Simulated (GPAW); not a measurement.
# H2 in line between two Pb chains: converging a transmission, part 2 of 4

Aim: the cheapest settings that leave the conductance of H2 in line between two Pb chains unchanged.

GPAW 26.7.0; GPAW LCAO, PAW setups; Landauer transmission from Green's functions with principal layers (ASE), zero bias.

So far, transmission at the Fermi level (one spin): step 2 (the reference run) 2.08; step 3 (smearing 0.01 eV) 2.03; step 4 (smearing 0.03 eV) 2.08; step 5 (smearing 0.2 eV) 1.94; step 6 (smearing 0.4 eV) 1.78. Also open channels of the lead at the Fermi level (one spin): step 4 3; step 5 3.

## (8) Grid spacing: h = 0.3

The real-space grid carries density and potential; a coarse one breaks translation symmetry along the lead and scatters electrons that should pass.

This step: GPAW LCAO, PAW setups; Landauer transmission from Green's functions with principal layers (ASE), zero bias (GPAW 26.7.0).

run.py reads:

```python
import json
import numpy as np
from ase import Atoms
from ase.transport.calculators import TransportCalculator
from gpaw import GPAW, FermiDirac
from gpaw.lcao.tools import get_lcao_hamiltonian
from scipy.linalg import eigh

# The junction with lead layers at both ends, along the third cell vector
device = Atoms(
    ['Pb', 'Pb', 'Pb', 'Pb', 'Pb', 'H', 'H', 'Pb', 'Pb', 'Pb', 'Pb', 'Pb'],
    positions=[
        [4.50000, 4.50000, 1.45000],
        [4.50000, 4.50000, 4.35000],
        [4.50000, 4.50000, 7.25000],
        [4.50000, 4.50000, 10.15000],
        [4.50000, 4.50000, 13.05000],
        [4.50000, 4.50000, 14.74830],
        [4.50000, 4.50000, 15.59830],
        [4.50000, 4.50000, 17.29660],
        [4.50000, 4.50000, 20.19660],
        [4.50000, 4.50000, 23.09660],
        [4.50000, 4.50000, 25.99660],
        [4.50000, 4.50000, 28.89660]],
    cell=[[9.0, 0.0, 0.0], [0.0, 9.0, 0.0], [0.0, 0.0, 30.3466]],
    pbc=True)

# One principal layer of the lead: the first 3 atoms of the device
lead = Atoms(
    ['Pb', 'Pb', 'Pb'],
    positions=[
        [4.50000, 4.50000, 1.45000],
        [4.50000, 4.50000, 4.35000],
        [4.50000, 4.50000, 7.25000]],
    cell=[[9.0, 0.0, 0.0], [0.0, 9.0, 0.0], [0.0, 0.0, 8.7]],
    pbc=True)

settings = dict(mode='lcao', basis='dzp', xc='LDA', h=0.3,
                occupations=FermiDirac(0.1), maxiter=250,
                mixer=dict(beta=0.1, nmaxold=8, weight=100.0),
                convergence=dict(density=0.0001))
energies = np.arange(-3, 3 + 1e-9, 0.075)
eta = 0.0001
n1, n2 = 1, 1
# k and -k transmit alike, so half of the mesh across the current serves
mesh = [(i, j) for i in range(n1) for j in range(n2) if (i, j) <= (-i % n1, -j % n2)]
weights = np.array([1 if (i, j) == (-i % n1, -j % n2) else 2 for i, j in mesh]) / (n1 * n2)

# [... helper functions left out ...]
fermi_lead = ground_state(lead, (1, 1, 13), 'lead.txt')
fermi_device = ground_state(device, (1, 1, 3), 'device.txt')
# [... loop over the mesh left out, but for ...]
        # Shift the lead onto the potential of the device's first layer
        shift = ((H[:, 0, 0] - H0[:, 0, 0]) / S0[0, 0]).real.mean()
# [...]
kT = 8.617333e-5 * 300
bias = [0.1, 0.2, 0.5, 1.0, 1.5, 2.0]
# [... integrals and printing left out ...]
```

Started as:

```
OMP_NUM_THREADS=1 OPENBLAS_NUM_THREADS=2 python run.py
```

Output:

```text
basis functions: device 240, principal layer 69
Fermi level: lead -2.8344 eV, device -2.8274 eV; lead shifted by 0.0027 eV
largest coupling past the next layer 2.83e-08 eV, largest misfit of the first layer 0.058 eV
  E-E_F (eV)   T (one spin)  [channel counts left out]
    -3.000    2.3834e-11
    -2.925    3.8760e-11
    -2.850    6.9769e-11
    -2.775    1.4257e-10
    -2.700    3.4552e-10
    -2.625    1.0847e-09
    -2.550    5.5412e-09
    -2.475    1.5082e-07
    -2.400    3.4854e-01
    -2.325    5.9799e-01
    -2.250    7.3048e-01
    -2.175    8.1037e-01
    -2.100    8.6234e-01
    -2.025    8.9791e-01
    -1.950    9.2313e-01
    -1.875    9.4149e-01
[...]
2.475    1.1674e+00
     2.550    1.1356e+00
     2.625    1.1023e+00
     2.700    1.0678e+00
     2.775    1.0322e+00
     2.850    9.9823e-01
     2.925    9.9853e-01
     3.000    9.9881e-01
conductance at 300 K: 2.0708 G0 a cell; thermopower 0.4488 uV/K
current from the zero-bias T(E) at 0.1 V: 16.024 uA
current from the zero-bias T(E) at 0.2 V: 31.93 uA
current from the zero-bias T(E) at 0.5 V: 77.911 uA
current from the zero-bias T(E) at 1.0 V: 145.32 uA
current from the zero-bias T(E) at 1.5 V: 199.52 uA
current from the zero-bias T(E) at 2.0 V: 247.78 uA
```

It took 13 s on 2 threads of Intel Xeon 6975P-C (Granite Rapids), shared host; peak memory 0.41 GiB.

Numbers from this step:

```yaml
conductance: 2.071 G₀
largest_misfit_of_the_first_principal_layer: 0.05770 eV
shift_that_aligns_the_lead: 0.002743 eV
transmission_at_the_fermi_level_one_spin: 2.081
```

One spin. Transmission, zone mean against energy, zero at the Fermi level:

```csv
energy (eV),"transmission, zone mean"
-3.00,2.4e-11
-2.77,1.4e-10
-2.55,5.5e-9
-2.40,0.349
-2.17,0.810
-1.95,0.923
-1.73,0.965
-1.57,0.979
-1.35,0.991
-1.12,0.996
-0.90,0.999
-0.75,0.999
-0.53,1.46
-0.30,1.84
-0.07,2.07
0.00,2.08
0.07,2.05
0.30,1.84
0.53,1.64
0.75,1.52
0.90,1.48
1.12,1.46
1.35,1.44
1.57,1.42
1.73,1.39
1.95,1.34
2.17,1.28
2.40,1.20
2.55,1.14
2.77,1.03
3.00,0.999
```

Not self-consistent under bias; the bias window is split evenly. Current through one cell, from the zero-bias transmission against bias:

```
bias (V)  current through one cell, from the zero-bias transmission (μA)
   0.100                                                            16.0
   0.200                                                            31.9
   0.500                                                            77.9
   1.000                                                             145
   1.500                                                             200
   2.000                                                             248
```

The conductance equals that of the base run to 0.2 %.

## (9) Grid spacing: h = 0.26

run.py: that of step 8 with these lines changed.

```diff
@@ -37,3 +37,3 @@
 
-settings = dict(mode='lcao', basis='dzp', xc='LDA', h=0.3,
+settings = dict(mode='lcao', basis='dzp', xc='LDA', h=0.26,
                 occupations=FermiDirac(0.1), maxiter=250,
```

Output:

```text
basis functions: device 240, principal layer 69
Fermi level: lead -2.8329 eV, device -2.8259 eV; lead shifted by 0.0032 eV
largest coupling past the next layer 2.83e-08 eV, largest misfit of the first layer 0.058 eV
  E-E_F (eV)   T (one spin)  [channel counts left out]
    -3.000    2.3868e-11
    -2.925    3.8820e-11
    -2.850    6.9912e-11
    -2.775    1.4299e-10
    -2.700    3.4708e-10
    -2.625    1.0923e-09
    -2.550    5.6105e-09
    -2.475    1.5770e-07
    -2.400    3.4951e-01
    -2.325    5.9699e-01
    -2.250    7.2892e-01
    -2.175    8.0867e-01
    -2.100    8.6069e-01
    -2.025    8.9637e-01
    -1.950    9.2172e-01
    -1.875    9.4021e-01
[...]
2.475    1.1687e+00
     2.550    1.1368e+00
     2.625    1.1033e+00
     2.700    1.0686e+00
     2.775    1.0332e+00
     2.850    9.9840e-01
     2.925    9.9868e-01
     3.000    9.9894e-01
conductance at 300 K: 2.0732 G0 a cell; thermopower 0.517 uV/K
current from the zero-bias T(E) at 0.1 V: 16.042 uA
current from the zero-bias T(E) at 0.2 V: 31.964 uA
current from the zero-bias T(E) at 0.5 V: 77.961 uA
current from the zero-bias T(E) at 1.0 V: 145.39 uA
current from the zero-bias T(E) at 1.5 V: 199.6 uA
current from the zero-bias T(E) at 2.0 V: 247.89 uA
```

Wall time 19 s (2 threads); peak memory 0.6 GiB.

Numbers from this step:

* conductance: 2.073 G₀
* largest misfit of the first principal layer: 0.05784 eV
* shift that aligns the lead: 0.003206 eV
* transmission at the Fermi level (one spin): 2.083

One spin. Transmission, zone mean against energy, zero at the Fermi level:

```csv
energy (eV),"transmission, zone mean"
-3.00,2.4e-11
-2.85,7.0e-11
-2.70,3.5e-10
-2.55,5.6e-9
-2.33,0.597
-2.17,0.809
-2.02,0.896
-1.88,0.940
-1.73,0.964
-1.57,0.979
-1.35,0.990
-1.20,0.994
-1.05,0.997
-0.90,0.998
-0.75,0.999
-0.60,1.28
-0.38,1.72
-0.23,1.95
-0.07,2.08
0.00,2.08
0.07,2.05
0.23,1.92
0.38,1.76
0.60,1.59
0.75,1.52
0.90,1.49
1.05,1.47
1.20,1.45
1.35,1.44
1.57,1.42
1.73,1.39
1.88,1.36
2.02,1.32
2.17,1.28
2.33,1.23
2.55,1.14
2.70,1.07
2.85,0.998
3.00,0.999
```

Not self-consistent under bias; the bias window is split evenly. The current through one cell, from the zero-bias transmission by bias:

| bias (V) | current through one cell, from the zero-bias transmission (μA) |
| --- | --- |
| 0.100 | 16.0 |
| 0.200 | 32.0 |
| 0.500 | 78.0 |
| 1.000 | 145 |
| 1.500 | 200 |
| 2.000 | 248 |

The conductance, 2.07 G₀, lies 0.3 % above that of the base run.

## (10) Varying the grid spacing

run.py: that of step 9 with these lines changed.

```diff
@@ -37,3 +37,3 @@
 
-settings = dict(mode='lcao', basis='dzp', xc='LDA', h=0.26,
+settings = dict(mode='lcao', basis='dzp', xc='LDA', h=0.22,
                 occupations=FermiDirac(0.1), maxiter=250,
```

Output:

```text
basis functions: device 240, principal layer 69
Fermi level: lead -2.8324 eV, device -2.8254 eV; lead shifted by 0.0029 eV
largest coupling past the next layer 2.83e-08 eV, largest misfit of the first layer 0.057 eV
  E-E_F (eV)   T (one spin)  [channel counts left out]
    -3.000    2.3822e-11
    -2.925    3.8739e-11
    -2.850    6.9753e-11
[...]
2.925    9.9869e-01
     3.000    9.9894e-01
conductance at 300 K: 2.0727 G0 a cell; thermopower 0.5157 uV/K
current from the zero-bias T(E) at 0.1 V: 16.039 uA
current from the zero-bias T(E) at 0.2 V: 31.957 uA
current from the zero-bias T(E) at 0.5 V: 77.938 uA
current from the zero-bias T(E) at 1.0 V: 145.34 uA
current from the zero-bias T(E) at 1.5 V: 199.54 uA
current from the zero-bias T(E) at 2.0 V: 247.83 uA
```

Elapsed: 25 s, on 2 threads; peak memory 0.8 GiB.

The conductance, 2.07 G₀, lies 0.3 % above that of the base run.

## (11) Grid spacing: h = 0.16

run.py: that of step 10 with these lines changed.

```diff
@@ -37,3 +37,3 @@
 
-settings = dict(mode='lcao', basis='dzp', xc='LDA', h=0.22,
+settings = dict(mode='lcao', basis='dzp', xc='LDA', h=0.16,
                 occupations=FermiDirac(0.1), maxiter=250,
```

Output:

```text
basis functions: device 240, principal layer 69
Fermi level: lead -2.8323 eV, device -2.8251 eV; lead shifted by 0.0028 eV
largest coupling past the next layer 2.83e-08 eV, largest misfit of the first layer 0.057 eV
  E-E_F (eV)   T (one spin)  [channel counts left out]
    -3.000    2.3838e-11
    -2.925    3.8773e-11
    -2.850    6.9829e-11
[...]
2.925    9.9872e-01
     3.000    9.9896e-01
conductance at 300 K: 2.0732 G0 a cell; thermopower 0.5309 uV/K
current from the zero-bias T(E) at 0.1 V: 16.042 uA
current from the zero-bias T(E) at 0.2 V: 31.963 uA
current from the zero-bias T(E) at 0.5 V: 77.951 uA
current from the zero-bias T(E) at 1.0 V: 145.35 uA
current from the zero-bias T(E) at 1.5 V: 199.54 uA
current from the zero-bias T(E) at 2.0 V: 247.83 uA
```

Elapsed: 60 s, on 2 threads; peak memory 1.9 GiB.

One spin. Table of transmission, zone mean by energy, zero at the Fermi level:

| energy (eV) | transmission, zone mean |
| --- | --- |
| -3.00 | 2.4e-11 |
| -2.77 | 1.4e-10 |
| -2.55 | 5.6e-9 |
| -2.40 | 0.348 |
| -2.17 | 0.808 |
| -1.95 | 0.921 |
| -1.73 | 0.964 |
| -1.57 | 0.978 |
| -1.35 | 0.990 |
| -1.12 | 0.996 |
| -0.90 | 0.998 |
| -0.75 | 0.999 |
| -0.53 | 1.45 |
| -0.30 | 1.84 |
| -0.07 | 2.08 |
| 0.00 | 2.08 |
| 0.07 | 2.05 |
| 0.30 | 1.84 |
| 0.53 | 1.64 |
| 0.75 | 1.52 |
| 0.90 | 1.48 |
| 1.12 | 1.46 |
| 1.35 | 1.44 |
| 1.57 | 1.42 |
| 1.73 | 1.39 |
| 1.95 | 1.34 |
| 2.17 | 1.28 |
| 2.40 | 1.20 |
| 2.55 | 1.14 |
| 2.77 | 1.03 |
| 3.00 | 0.999 |

The conductance, 2.07 G₀, lies 0.3 % above that of the base run.

## (12) Grid spacing: h = 0.14

run.py: that of step 11 with these lines changed.

```diff
@@ -37,3 +37,3 @@
 
-settings = dict(mode='lcao', basis='dzp', xc='LDA', h=0.16,
+settings = dict(mode='lcao', basis='dzp', xc='LDA', h=0.14,
                 occupations=FermiDirac(0.1), maxiter=250,
```

Output:

```text
basis functions: device 240, principal layer 69
Fermi level: lead -2.8322 eV, device -2.8251 eV; lead shifted by 0.0028 eV
largest coupling past the next layer 2.83e-08 eV, largest misfit of the first layer 0.057 eV
  E-E_F (eV)   T (one spin)  [channel counts left out]
    -3.000    2.3842e-11
    -2.925    3.8779e-11
    -2.850    6.9837e-11
[...]
2.925    9.9871e-01
     3.000    9.9896e-01
conductance at 300 K: 2.0732 G0 a cell; thermopower 0.5292 uV/K
current from the zero-bias T(E) at 0.1 V: 16.043 uA
current from the zero-bias T(E) at 0.2 V: 31.964 uA
current from the zero-bias T(E) at 0.5 V: 77.955 uA
current from the zero-bias T(E) at 1.0 V: 145.36 uA
current from the zero-bias T(E) at 1.5 V: 199.55 uA
current from the zero-bias T(E) at 2.0 V: 247.84 uA
```

The job ended after 89 s (2 threads; peak memory 2.7 GiB).

One spin. Table of transmission, zone mean by energy, zero at the Fermi level:

energy (eV), transmission, zone mean and a bar:
```
    -3.00       0.00 
    -2.77       0.00 
    -2.55       0.00 
    -2.40       0.35 #####
    -2.17       0.81 ############
    -1.95       0.92 #############
    -1.73       0.96 ##############
    -1.57       0.98 ##############
    -1.35       0.99 ##############
    -1.12       1.00 ##############
    -0.90       1.00 ##############
    -0.75       1.00 ##############
    -0.53       1.45 #####################
    -0.30       1.84 ###########################
    -0.07       2.08 ##############################
     0.00       2.08 ##############################
     0.07       2.05 ##############################
     0.30       1.84 ##########################
     0.53       1.64 ########################
     0.75       1.52 ######################
     0.90       1.48 #####################
     1.12       1.46 #####################
     1.35       1.44 #####################
     1.57       1.42 ####################
     1.73       1.39 ####################
     1.95       1.34 ###################
     2.17       1.28 ##################
     2.40       1.20 #################
     2.55       1.14 ################
     2.77       1.03 ###############
     3.00       1.00 ##############
```

The conductance, 2.07 G₀, lies 0.3 % above that of the base run.

## (13) Convergence in the grid spacing

The runs and the base run on one axis.

This step: convergence of the conductance (GPAW 26.7.0).

Conductance against grid spacing:

```
grid spacing (Å)  conductance (G₀)
          0.1400              2.07
          0.1600              2.07
          0.2000              2.07
          0.2200              2.07
          0.2600              2.07
          0.3000              2.07
```

## (14) Varying the lead periods between scatterer and principal layer, 8 atoms: buffer = 0

Lead periods next to the scatterer let its potential die away before the semi-infinite lead is joined.

This step: GPAW LCAO, PAW setups; Landauer transmission from Green's functions with principal layers (ASE), zero bias (GPAW 26.7.0).

System of this step: H2 in line between two Pb chains. The cell holds 8 atoms: 6 Pb and 2 H. Its edges and angles: a = 9.000 Å, b = 9.000 Å, c = 18.747 Å, α = 90.0°, β = 90.0°, γ = 90.0°. Regions: left lead, 3 atoms (3 Pb); channel, 2 atoms (2 H); right lead, 3 atoms (3 Pb). Vacuum lies along a and b. The structure is stacked along c, and the current runs across the ab planes.

run.py: that of step 12 with these lines changed.

```diff
@@ -10,3 +10,3 @@
 device = Atoms(
-    ['Pb', 'Pb', 'Pb', 'Pb', 'Pb', 'H', 'H', 'Pb', 'Pb', 'Pb', 'Pb', 'Pb'],
+    ['Pb', 'Pb', 'Pb', 'H', 'H', 'Pb', 'Pb', 'Pb'],
     positions=[
@@ -15,12 +15,8 @@
         [4.50000, 4.50000, 7.25000],
-        [4.50000, 4.50000, 10.15000],
-        [4.50000, 4.50000, 13.05000],
-        [4.50000, 4.50000, 14.74830],
-        [4.50000, 4.50000, 15.59830],
-        [4.50000, 4.50000, 17.29660],
-        [4.50000, 4.50000, 20.19660],
-        [4.50000, 4.50000, 23.09660],
-        [4.50000, 4.50000, 25.99660],
-        [4.50000, 4.50000, 28.89660]],
-    cell=[[9.0, 0.0, 0.0], [0.0, 9.0, 0.0], [0.0, 0.0, 30.3466]],
+        [4.50000, 4.50000, 8.94830],
+        [4.50000, 4.50000, 9.79830],
+        [4.50000, 4.50000, 11.49660],
+        [4.50000, 4.50000, 14.39660],
+        [4.50000, 4.50000, 17.29660]],
+    cell=[[9.0, 0.0, 0.0], [0.0, 9.0, 0.0], [0.0, 0.0, 18.7466]],
     pbc=True)
@@ -37,3 +33,3 @@
 
-settings = dict(mode='lcao', basis='dzp', xc='LDA', h=0.14,
+settings = dict(mode='lcao', basis='dzp', xc='LDA', h=0.2,
                 occupations=FermiDirac(0.1), maxiter=250,
@@ -50,3 +46,3 @@
 fermi_lead = ground_state(lead, (1, 1, 13), 'lead.txt')
-fermi_device = ground_state(device, (1, 1, 3), 'device.txt')
+fermi_device = ground_state(device, (1, 1, 4), 'device.txt')
 # [... loop over the mesh left out, but for ...]
```

Output:

```text
basis functions: device 148, principal layer 69
Fermi level: lead -2.8325 eV, device -2.8127 eV; lead shifted by -0.0032 eV
largest coupling past the next layer 2.83e-08 eV, largest misfit of the first layer 1.380 eV
  E-E_F (eV)   T (one spin)  [channel counts left out]
    -3.000    3.5934e-10
    -2.925    4.7356e-10
    -2.850    6.7675e-10
    -2.775    1.0766e-09
    -2.700    1.9869e-09
    -2.625    4.6071e-09
    -2.550    1.6570e-08
    -2.475    3.4885e-07
    -2.400    2.9441e-01
    -2.325    5.1388e-01
    -2.250    6.4895e-01
    -2.175    7.3895e-01
    -2.100    8.0213e-01
    -2.025    8.4813e-01
    -1.950    8.8252e-01
    -1.875    9.0872e-01
[...]
2.475    1.1810e+00
     2.550    1.1479e+00
     2.625    1.1126e+00
     2.700    1.0751e+00
     2.775    1.0357e+00
     2.850    9.9895e-01
     2.925    9.9914e-01
     3.000    9.9932e-01
conductance at 300 K: 2.0266 G0 a cell; thermopower 1.876 uV/K
current from the zero-bias T(E) at 0.1 V: 15.692 uA
current from the zero-bias T(E) at 0.2 V: 31.323 uA
current from the zero-bias T(E) at 0.5 V: 77.184 uA
current from the zero-bias T(E) at 1.0 V: 145.46 uA
current from the zero-bias T(E) at 1.5 V: 199.36 uA
current from the zero-bias T(E) at 2.0 V: 247.91 uA
```

It took 20 s on 2 threads; peak memory 0.71 GiB.

This step gave:

```
conductance                                 : 2.027 G₀
thermopower                                 : 1.876 μV/K
largest misfit of the first principal layer : 1.380 eV
shift that aligns the lead                  : -0.003193 eV
basis functions of the junction             : 148
transmission at the Fermi level (one spin)  : 2.032
```

One spin. The transmission, zone mean by energy, zero at the Fermi level:

```csv
energy (eV),"transmission, zone mean"
-3.00,3.6e-10
-2.77,1.1e-9
-2.55,1.7e-8
-2.40,0.294
-2.17,0.739
-1.95,0.883
-1.73,0.945
-1.57,0.967
-1.35,0.986
-1.12,0.995
-0.90,0.999
-0.75,1.000
-0.53,1.41
-0.30,1.95
-0.15,2.07
-0.07,2.06
0.00,2.03
0.07,1.98
0.30,1.80
0.53,1.65
0.75,1.54
0.90,1.50
1.12,1.45
1.35,1.42
1.57,1.40
1.73,1.38
1.95,1.34
2.17,1.29
2.40,1.21
2.55,1.15
2.77,1.04
3.00,0.999
```

Not self-consistent under bias; the bias window is split evenly. The current through one cell, from the zero-bias transmission by bias:

```
bias (V)  current through one cell, from the zero-bias transmission (μA)
   0.100                                                            15.7
   0.200                                                            31.3
   0.500                                                            77.2
   1.000                                                             145
   1.500                                                             199
   2.000                                                             248
```

The conductance, 2.03 G₀, lies 2.0 % below that of the base run. Couplings past the next layer reach 2.8e-8 eV, small enough to drop; the matrix elements of the cell's first layer differ from the bulk lead's by up to 1.4 eV. That layer keeps its own values in the calculation, and only beyond it is the lead taken as perfect.

(Continued in part 3 of 4.)

[Logs are printed without paths, hosts, clocks, repeated set-up lines and the standing remarks that a program may print on its own settings, such as how far it seeks lower states.]

[Hosts, paths, dates, database ids (printed as entryN), source tags and the programs' standing remarks are cut or masked in the printed files.]
